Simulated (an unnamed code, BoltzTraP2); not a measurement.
## Strain and the band edges of Ca3CO (invented, antiperovskite type)

Aim: how do the band edges of Ca3CO (invented, antiperovskite type) move and split under small strains? The cell was relaxed beforehand at this level; its volume lies 14.1 % under that of the starting entry.

Program: the unnamed code. Level of theory: DFT PBEsol, scalar-relativistic, plane waves, PAW. Results are calculated unless marked as measured.

## 1. Set-up

It takes space group Pm-3m (No. 221, cubic). Conventional cell: a = 4.471 Å, b = 4.471 Å, c = 4.471 Å, α = 90.00°, β = 90.00°, γ = 90.00°. Nearest to C lie 12 Ca at 3.16 Å. O has 6 Ca at 2.24 Å nearest. Nearest to Ca lie 2 O at 2.24 Å and 8 Ca at 3.16 Å and 4 C at 3.16 Å. Farther neighbours and most contacts between anions are not listed.

Coordinates:

```cif
data_structure
_symmetry_space_group_name_H-M 'P 1'
_symmetry_Int_Tables_number 1
_cell_length_a 4.4709
_cell_length_b 4.4709
_cell_length_c 4.4709
_cell_angle_alpha 90.000
_cell_angle_beta 90.000
_cell_angle_gamma 90.000
_cell_volume 89.37
loop_
_atom_site_label
_atom_site_type_symbol
_atom_site_fract_x
_atom_site_fract_y
_atom_site_fract_z
_atom_site_occupancy
C1 C 0.00000 0.00000 0.00000 1
O2 O 0.50000 0.50000 0.50000 1
Ca3 Ca 0.50000 0.50000 0.00000 1
Ca4 Ca 0.50000 0.00000 0.50000 1
Ca5 Ca 0.00000 0.50000 0.50000 1
```

## 2. Tighter thresholds

The runs that follow take small differences, which need a base closer to rest than an ordinary relaxation gives.

input.yaml

```yaml
crystal:
  lattice:
    - [4.4709058279, 0.0, 0.0]
    - [0.0, 4.4709058279, 0.0]
    - [0.0, 0.0, 4.4709058279]
  atoms:
    - { symbol: C, position: [0.0, 0.0, 0.0] }
    - { symbol: O, position: [0.5, 0.5, 0.5] }
    - { symbol: Ca, position: [0.5, 0.5, 0.0] }
    - { symbol: Ca, position: [0.5, 0.0, 0.5] }
    - { symbol: Ca, position: [0.0, 0.5, 0.5] }
kpoints:
  mp_grid: { grid: [8, 8, 8] }
hamiltonian:
  xc: pbesol
scf:
  occupations: { method: fixed }
output:
  forces: true
  stress: true
  eigenvalues: true
relax:
  adjacent_minimum: "off"
  f_tol: 0.001
  max_steps: 60
  cell: { stress_tol: 0.01 }
```

On the command line:

```sh
dft run input.yaml --threads 4 --pin off --max-ram 9216MiB --backend cpu --events-out ev --progress --plain --runs-dir out
```

Numbers of over 12 decimals in the logs are rounded to 6 here.

Log:

```text
Engine: dft, aarch64-unknown-linux-gnu
Pseudopotentials: kind: paw
Pseudopotential: C, paw, valence charge 4, recommended cutoff 420 eV (normal), C.paw
Pseudopotential: O, paw, valence charge 6, recommended cutoff 420 eV (normal), O.paw
Pseudopotential: Ca, paw, valence charge 10, recommended cutoff 420 eV (normal), Ca.paw
Functional definition: PBEsol
  exchange = pbesol_x
[...]
cell:  # Å, volume = 89.3689 Å³
    - [4.4709058279, 0.0, 0.0]
    - [0.0, 4.4709058279, 0.0]
    - [0.0, 0.0, 4.4709058279]
  atoms:
    - { symbol: C, position: [0.0, 0.0, 0.0] }
    - { symbol: O, position: [0.5, 0.5, 0.5] }
    - { symbol: Ca, position: [0.5, 0.5, 0.0] }
    - { symbol: Ca, position: [0.5, 0.0, 0.5] }
    - { symbol: Ca, position: [0.0, 0.5, 0.5] }
[key lines of the parts left out:]
SCF converged after 9 iterations
Free energy (F): -6189.693686 eV
Fermi energy:    9.047813 eV
P = ⅓ Tr σ = -0.0036 GPa (-0.036 kbar)
```

It took 2.8 s on 4 threads of Arm Neoverse V2, shared host; peak memory 0.4 GiB.

Little changed from the start: no atom moved by 0.005 Å and no cell edge by 0.1 %.

This step gave:

* free energy: -6189.6937 eV
* pressure: -0.003570 GPa
* energy per atom: -1237.9387 eV
* volume per atom: 17.87 Å³
* VBM k: 0, 0, 0
* CBM k: 0, 0, 0
* gap on the ground-state mesh: 0.2953 eV
* direct gap on the ground-state mesh: 0.2953 eV

## 3. Curvature at the band edges

The curvature is taken from levels at small steps around each extremum, in 13 directions and at two step lengths.

input.yaml, the sections that differ from step 2:

```yaml
scf:
  occupations: { method: gaussian, width: 0.01 }
  n_extra_bands: 11
output:
  eigenvalues: true
  eigenstates:
    kpoints:
      - [0.0, 0.0, 0.0]
      - [0.005692534, 0.0, 0.0]
      - [0.0, 0.005692534, 0.0]
      - [0.0, 0.0, 0.005692534]
      - [0.004025229, 0.004025229, 0.0]
      - [0.004025229, -0.004025229, 0.0]
      - [0.004025229, 0.0, 0.004025229]
      - [0.004025229, 0.0, -0.004025229]
      [... 98 more points cut here ...]
checkpoint:
  read: start.run
  write: ck
  compress: false
  write_wavefunctions: false
  write_every: 100000
# crystal, kpoints, hamiltonian: as in step 2
# relax: removed
```

Log:

```text
Warning: checkpoint.read: basis.xc_grid differs: saved 2, current 1 (points along each axis for each point of the dense box; where the key is left out runs that use forces, runs that use the stress, dielectric runs by a finite field, finite-displacement phonons, runs of phonons.displacement_patterns under a GGA or a meta-GGA, phonons by method: dfpt, dielectric runs by the response, runs on support functions, runs on [...]
[...]
--- Band table (eV; the first three rows and the last of 35) ---
  k-point 0: bands = [... 16 lower, 4.3972, 9.0478, 9.0478, 9.0478, 9.3431, 9.3431, 9.5649, 9.5649, ... 7 higher]
  k-point 1: bands = [... 16 lower, 4.3670, 8.1415, 8.7963, 8.7963, 9.4843, 9.5858, 9.6155, 9.9550, ... 7 higher]
  k-point 2: bands = [... 16 lower, 4.2975, 7.2344, 8.5022, 8.5022, 9.7497, 9.8773, 9.9888, 10.6564, ... 7 higher]
  k-point 34: bands = [... 16 lower, 2.5521, 7.9972, 7.9972, 7.9972, 10.6224, 10.6224, 10.6224, 11.5012, ... 7 higher]
[key lines of the parts left out:]
SCF converged after 3 iterations
Free energy (F): -6189.693400 eV
Fermi energy:    9.195523 eV
```

Run time: 3.8 s. Hardware: 4 threads; peak memory 0.39 GiB.

This step gave:

| Property | Result |
| --- | --- |
| free energy | -6189.6934 eV |
| gap | 0.2953 eV |
| least direct gap at the extrema | 0.2953 eV |

Principal masses from central differences at 0.008 and 0.03 1/Å; none where several bands meet, where no mass tensor could be fitted or where the gap at the point is too small for a parabola. Band extrema:

```csv
band,point,k1,k2,k3,valleys in the zone,degeneracy,E - E_VBM (eV),direct gap there (eV),m1 (m_e),m2 (m_e),m3 (m_e),DOS mass of one valley (m_e),conductivity mass (m_e),non-parabolicity (1/eV)
conduction,Γ,0,0,0,1,2,0.2953,0.2953,-,-,-,-,-,-
valence,Γ,0,0,0,1,3,0,0.2953,-,-,-,-,-,-
```

The refined gap is 0.295 eV, within a few meV of the value on the ground-state mesh. The valence top is threefold here, which spin–orbit coupling would split.

## 4. Strained cell: uniform, +0.5 %

Uniform scaling of the cell gives the volume potentials and the stiffness against it.

The cell differs from the one that the last finished run ended in (a 4.471 → 4.493 Å, b 4.471 → 4.493 Å, c 4.471 → 4.493 Å).

input.yaml

```yaml
crystal:
  lattice:
    - [4.493260357, 0.0, 0.0]
    - [0.0, 4.493260357, 0.0]
    - [0.0, 0.0, 4.493260357]
  atoms:
    - { symbol: C, position: [0.0, 0.0, 0.0] }
    - { symbol: O, position: [0.5, 0.5, 0.5] }
    - { symbol: Ca, position: [0.5, 0.5, 0.0] }
    - { symbol: Ca, position: [0.5, 0.0, 0.5] }
    - { symbol: Ca, position: [0.0, 0.5, 0.5] }
kpoints:
  mp_grid: { grid: [6, 6, 6] }
hamiltonian:
  xc: pbesol
scf:
  occupations: { method: gaussian, width: 0.01 }
  n_extra_bands: 9
output:
  forces: true
  stress: true
  eigenvalues: true
  eigenstates: { kpoints: [[0.0, 0.0, 0.0], [0.0, 0.0, 0.0]] }
  write_potential: true
  volumetric_format: npy
```

Log:

```text
[...]
Crystal: 5 atoms, lattice volume = 90.716 Å³
Basis set: ecut = 420 eV, 1791 PW (Γ), exchange–correlation on 64×64×64 points (8 copies of the dense FFT grid, shifted against one another)
Bands: 29, of which v1, the nominal top of the filled ones, is band 20 counted from 1 (19 counted from 0)
Symmetry: 48 space group operations
[...]
k-points: 20 of 216
[...]
k-point 0: bands = [... 16 lower, 4.2427, 8.8909, 8.8909, 8.8909, 9.1912, 9.1912, 9.3346, 9.4221, ... 5 higher]
  k-point 1: bands = [... 16 lower, 4.1935, 7.6602, 8.5419, 8.5419, 9.4352, 9.5026, 9.5089, 10.0125, ... 5 higher]
  k-point 2: bands = [... 16 lower, 4.1006, 6.6388, 8.2202, 8.2202, 9.7112, 10.0588, 10.1520, 11.0276, ... 5 higher]
  k-point 19: bands = [... 16 lower, 2.4511, 7.8426, 7.8426, 7.8426, 10.4406, 10.4406, 10.4406, 11.3016, ... 5 higher]
[key lines of the parts left out:]
SCF converged after 7 iterations
Free energy (F): -6189.684923 eV
Fermi energy:    9.041128 eV
P = ⅓ Tr σ = -1.0352 GPa (-10.352 kbar)
```

The job ended after 1.1 s (4 threads; peak memory 0.37 GiB).

From the run's Fermi level; bands 1 to 20 are filled. Levels at the listed points:

```csv
k1,k2,k3,band 18 (eV),band 19 (eV),band 20 (eV),band 21 (eV),band 22 (eV),band 23 (eV)
0,0,0,-0.1503,-0.1503,-0.1503,0.1501,0.1501,0.2934
0,0,0,-0.1503,-0.1503,-0.1503,0.1501,0.1501,0.2934
```

The pressure is -1.04 GPa.

The run ends at a pressure of -1.04 GPa.

## 5. Strained cell: uniform, -0.5 %

The same strain reversed: the difference of the two runs gives the linear term.

The cell differs from the one that the last finished run ended in (a 4.493 → 4.449 Å, b 4.493 → 4.449 Å, c 4.493 → 4.449 Å).

input.yaml, as its differences from that of step 4:

```diff
@@ -2,5 +2,5 @@
   lattice:
-    - [4.493260357, 0.0, 0.0]
-    - [0.0, 4.493260357, 0.0]
-    - [0.0, 0.0, 4.493260357]
+    - [4.4485512988, 0.0, 0.0]
+    - [0.0, 4.4485512988, 0.0]
+    - [0.0, 0.0, 4.4485512988]
   atoms:
```

Log:

```text
[...]
Crystal: 5 atoms, lattice volume = 88.035 Å³
Basis set: ecut = 420 eV, 1743 PW (Γ), exchange–correlation on 60×60×60 points (8 copies of the dense FFT grid, shifted against one another)
Bands: 29, of which v1, the nominal top of the filled ones, is band 20 counted from 1 (19 counted from 0)
Symmetry: 48 space group operations
[...]
k-points: 20 of 216
[...]
k-point 0: bands = [... 16 lower, 4.5575, 9.2144, 9.2144, 9.2144, 9.4972, 9.4972, 9.7092, 9.7092, ... 5 higher]
  k-point 1: bands = [... 16 lower, 4.5050, 7.9772, 8.8442, 8.8442, 9.7488, 9.7984, 9.8916, 10.3294, ... 5 higher]
  k-point 2: bands = [... 16 lower, 4.4062, 6.9273, 8.5123, 8.5123, 10.0064, 10.3916, 10.5685, 11.3794, ... 5 higher]
  k-point 19: bands = [... 16 lower, 2.6573, 8.1602, 8.1602, 8.1602, 10.8071, 10.8071, 10.8071, 11.7053, ... 5 higher]
[key lines of the parts left out:]
SCF converged after 8 iterations
Free energy (F): -6189.685035 eV
Fermi energy:    9.355838 eV
P = ⅓ Tr σ = 1.0796 GPa (10.796 kbar)
```

The job ended after 1.1 s (4 threads; peak memory 0.37 GiB; 3.8 s of CPU time).

From the run's Fermi level; bands 1 to 20 are filled. Levels at the listed points:

```csv
k1,k2,k3,band 18 (eV),band 19 (eV),band 20 (eV),band 21 (eV),band 22 (eV),band 23 (eV)
0,0,0,-0.1415,-0.1415,-0.1415,0.1413,0.1413,0.3534
0,0,0,-0.1415,-0.1415,-0.1415,0.1413,0.1413,0.3534
```

The pressure is 1.08 GPa.

The run ends at a pressure of 1.08 GPa.

## 6. Strained cell: along z, +0.5 %

A stretch along z lowers the symmetry: it can split degenerate edges and shift valleys on the z axis against those on x and y.

The cell differs from the one that the last finished run ended in (a 4.449 → 4.471 Å, b 4.449 → 4.471 Å, c 4.449 → 4.493 Å).

input.yaml, as its differences from that of step 5:

```diff
@@ -2,5 +2,5 @@
   lattice:
-    - [4.4485512988, 0.0, 0.0]
-    - [0.0, 4.4485512988, 0.0]
-    - [0.0, 0.0, 4.4485512988]
+    - [4.4709058279, 0.0, 0.0]
+    - [0.0, 4.4709058279, 0.0]
+    - [0.0, 0.0, 4.493260357]
   atoms:
```

Log:

```text
[...]
Crystal: 5 atoms, lattice volume = 89.816 Å³
Basis set: ecut = 420 eV, 1759 PW (Γ), exchange–correlation on 60×60×64 points (8 copies of the dense FFT grid, shifted against one another)
Bands: 29, of which v1, the nominal top of the filled ones, is band 20 counted from 1 (19 counted from 0)
Symmetry: 16 space group operations
[...]
k-points: 40 of 216
[...]
k-point 0: bands = [... 16 lower, 4.3571, 8.9799, 9.0066, 9.0066, 9.2735, 9.3075, 9.5003, 9.5153, ... 5 higher]
  k-point 1: bands = [... 16 lower, 4.3082, 7.7470, 8.6499, 8.6499, 9.5519, 9.6057, 9.6475, 10.1149, ... 5 higher]
  k-point 2: bands = [... 16 lower, 4.2162, 6.7218, 8.3262, 8.3262, 9.8043, 10.1765, 10.3044, 11.1387, ... 5 higher]
  k-point 39: bands = [... 16 lower, 2.5189, 7.9469, 7.9474, 7.9474, 10.5426, 10.5426, 10.5992, 11.4342, ... 5 higher]
[key lines of the parts left out:]
SCF converged after 7 iterations
Free energy (F): -6189.688112 eV
Fermi energy:    9.140154 eV
P = ⅓ Tr σ = -0.3592 GPa (-3.592 kbar)
```

The job ended after 1.9 s (4 threads; peak memory 0.4 GiB).

From the run's Fermi level; bands 1 to 20 are filled. Levels at the listed points:

```csv
k1,k2,k3,band 18 (eV),band 19 (eV),band 20 (eV),band 21 (eV),band 22 (eV),band 23 (eV)
0,0,0,-0.1602,-0.1336,-0.1336,0.1333,0.1674,0.3601
0,0,0,-0.1602,-0.1336,-0.1336,0.1333,0.1674,0.3601
```

The run ends at a pressure of -0.36 GPa.

## 7. Strained cell: along z, -0.5 %

The same strain reversed: the difference of the two runs gives the linear term.

The cell differs from the one that the last finished run ended in (c 4.493 → 4.449 Å).

input.yaml, as its differences from that of step 6:

```diff
@@ -4,3 +4,3 @@
     - [0.0, 4.4709058279, 0.0]
-    - [0.0, 0.0, 4.493260357]
+    - [0.0, 0.0, 4.4485512988]
   atoms:
```

Log:

```text
[...]
Crystal: 5 atoms, lattice volume = 88.922 Å³
Basis set: ecut = 420 eV, 1743 PW (Γ), exchange–correlation on 60×60×60 points (8 copies of the dense FFT grid, shifted against one another)
Bands: 29, of which v1, the nominal top of the filled ones, is band 20 counted from 1 (19 counted from 0)
Symmetry: 16 space group operations
[...]
k-points: 40 of 216
[...]
k-point 0: bands = [... 16 lower, 4.4740, 9.0965, 9.0965, 9.1235, 9.3788, 9.4064, 9.6089, 9.6145, ... 5 higher]
  k-point 1: bands = [... 16 lower, 4.3866, 7.8889, 8.7340, 8.7340, 9.6301, 9.6994, 9.7449, 10.2252, ... 5 higher]
  k-point 2: bands = [... 16 lower, 4.2868, 6.8424, 8.4042, 8.4042, 9.9112, 10.2717, 10.4137, 11.2662, ... 5 higher]
  k-point 39: bands = [... 16 lower, 2.5879, 8.0530, 8.0530, 8.0533, 10.6454, 10.7027, 10.7027, 11.5688, ... 5 higher]
[key lines of the parts left out:]
SCF converged after 7 iterations
Free energy (F): -6189.688179 eV
Fermi energy:    9.251154 eV
P = ⅓ Tr σ = 0.3459 GPa (3.459 kbar)
```

It took 1.9 s on 4 threads; peak memory 0.4 GiB.

From the run's Fermi level; bands 1 to 20 are filled. Levels at the listed points:

```csv
k1,k2,k3,band 18 (eV),band 19 (eV),band 20 (eV),band 21 (eV),band 22 (eV),band 23 (eV)
0,0,0,-0.1546,-0.1546,-0.1277,0.1277,0.1552,0.3577
0,0,0,-0.1546,-0.1546,-0.1277,0.1277,0.1552,0.3577
```

The run ends at a pressure of 0.35 GPa.

[end of part 1 of 2]

[Launcher and loader lines and one remark on files are left out of these logs.]

[Logs are printed without paths, hosts, clocks, repeated set-up lines and the standing remarks that a program may print on its own settings, such as how far it seeks lower states.]

[Hosts, paths, dates, database ids (printed as entryN), source tags and the programs' standing remarks are cut or masked in the printed files.]
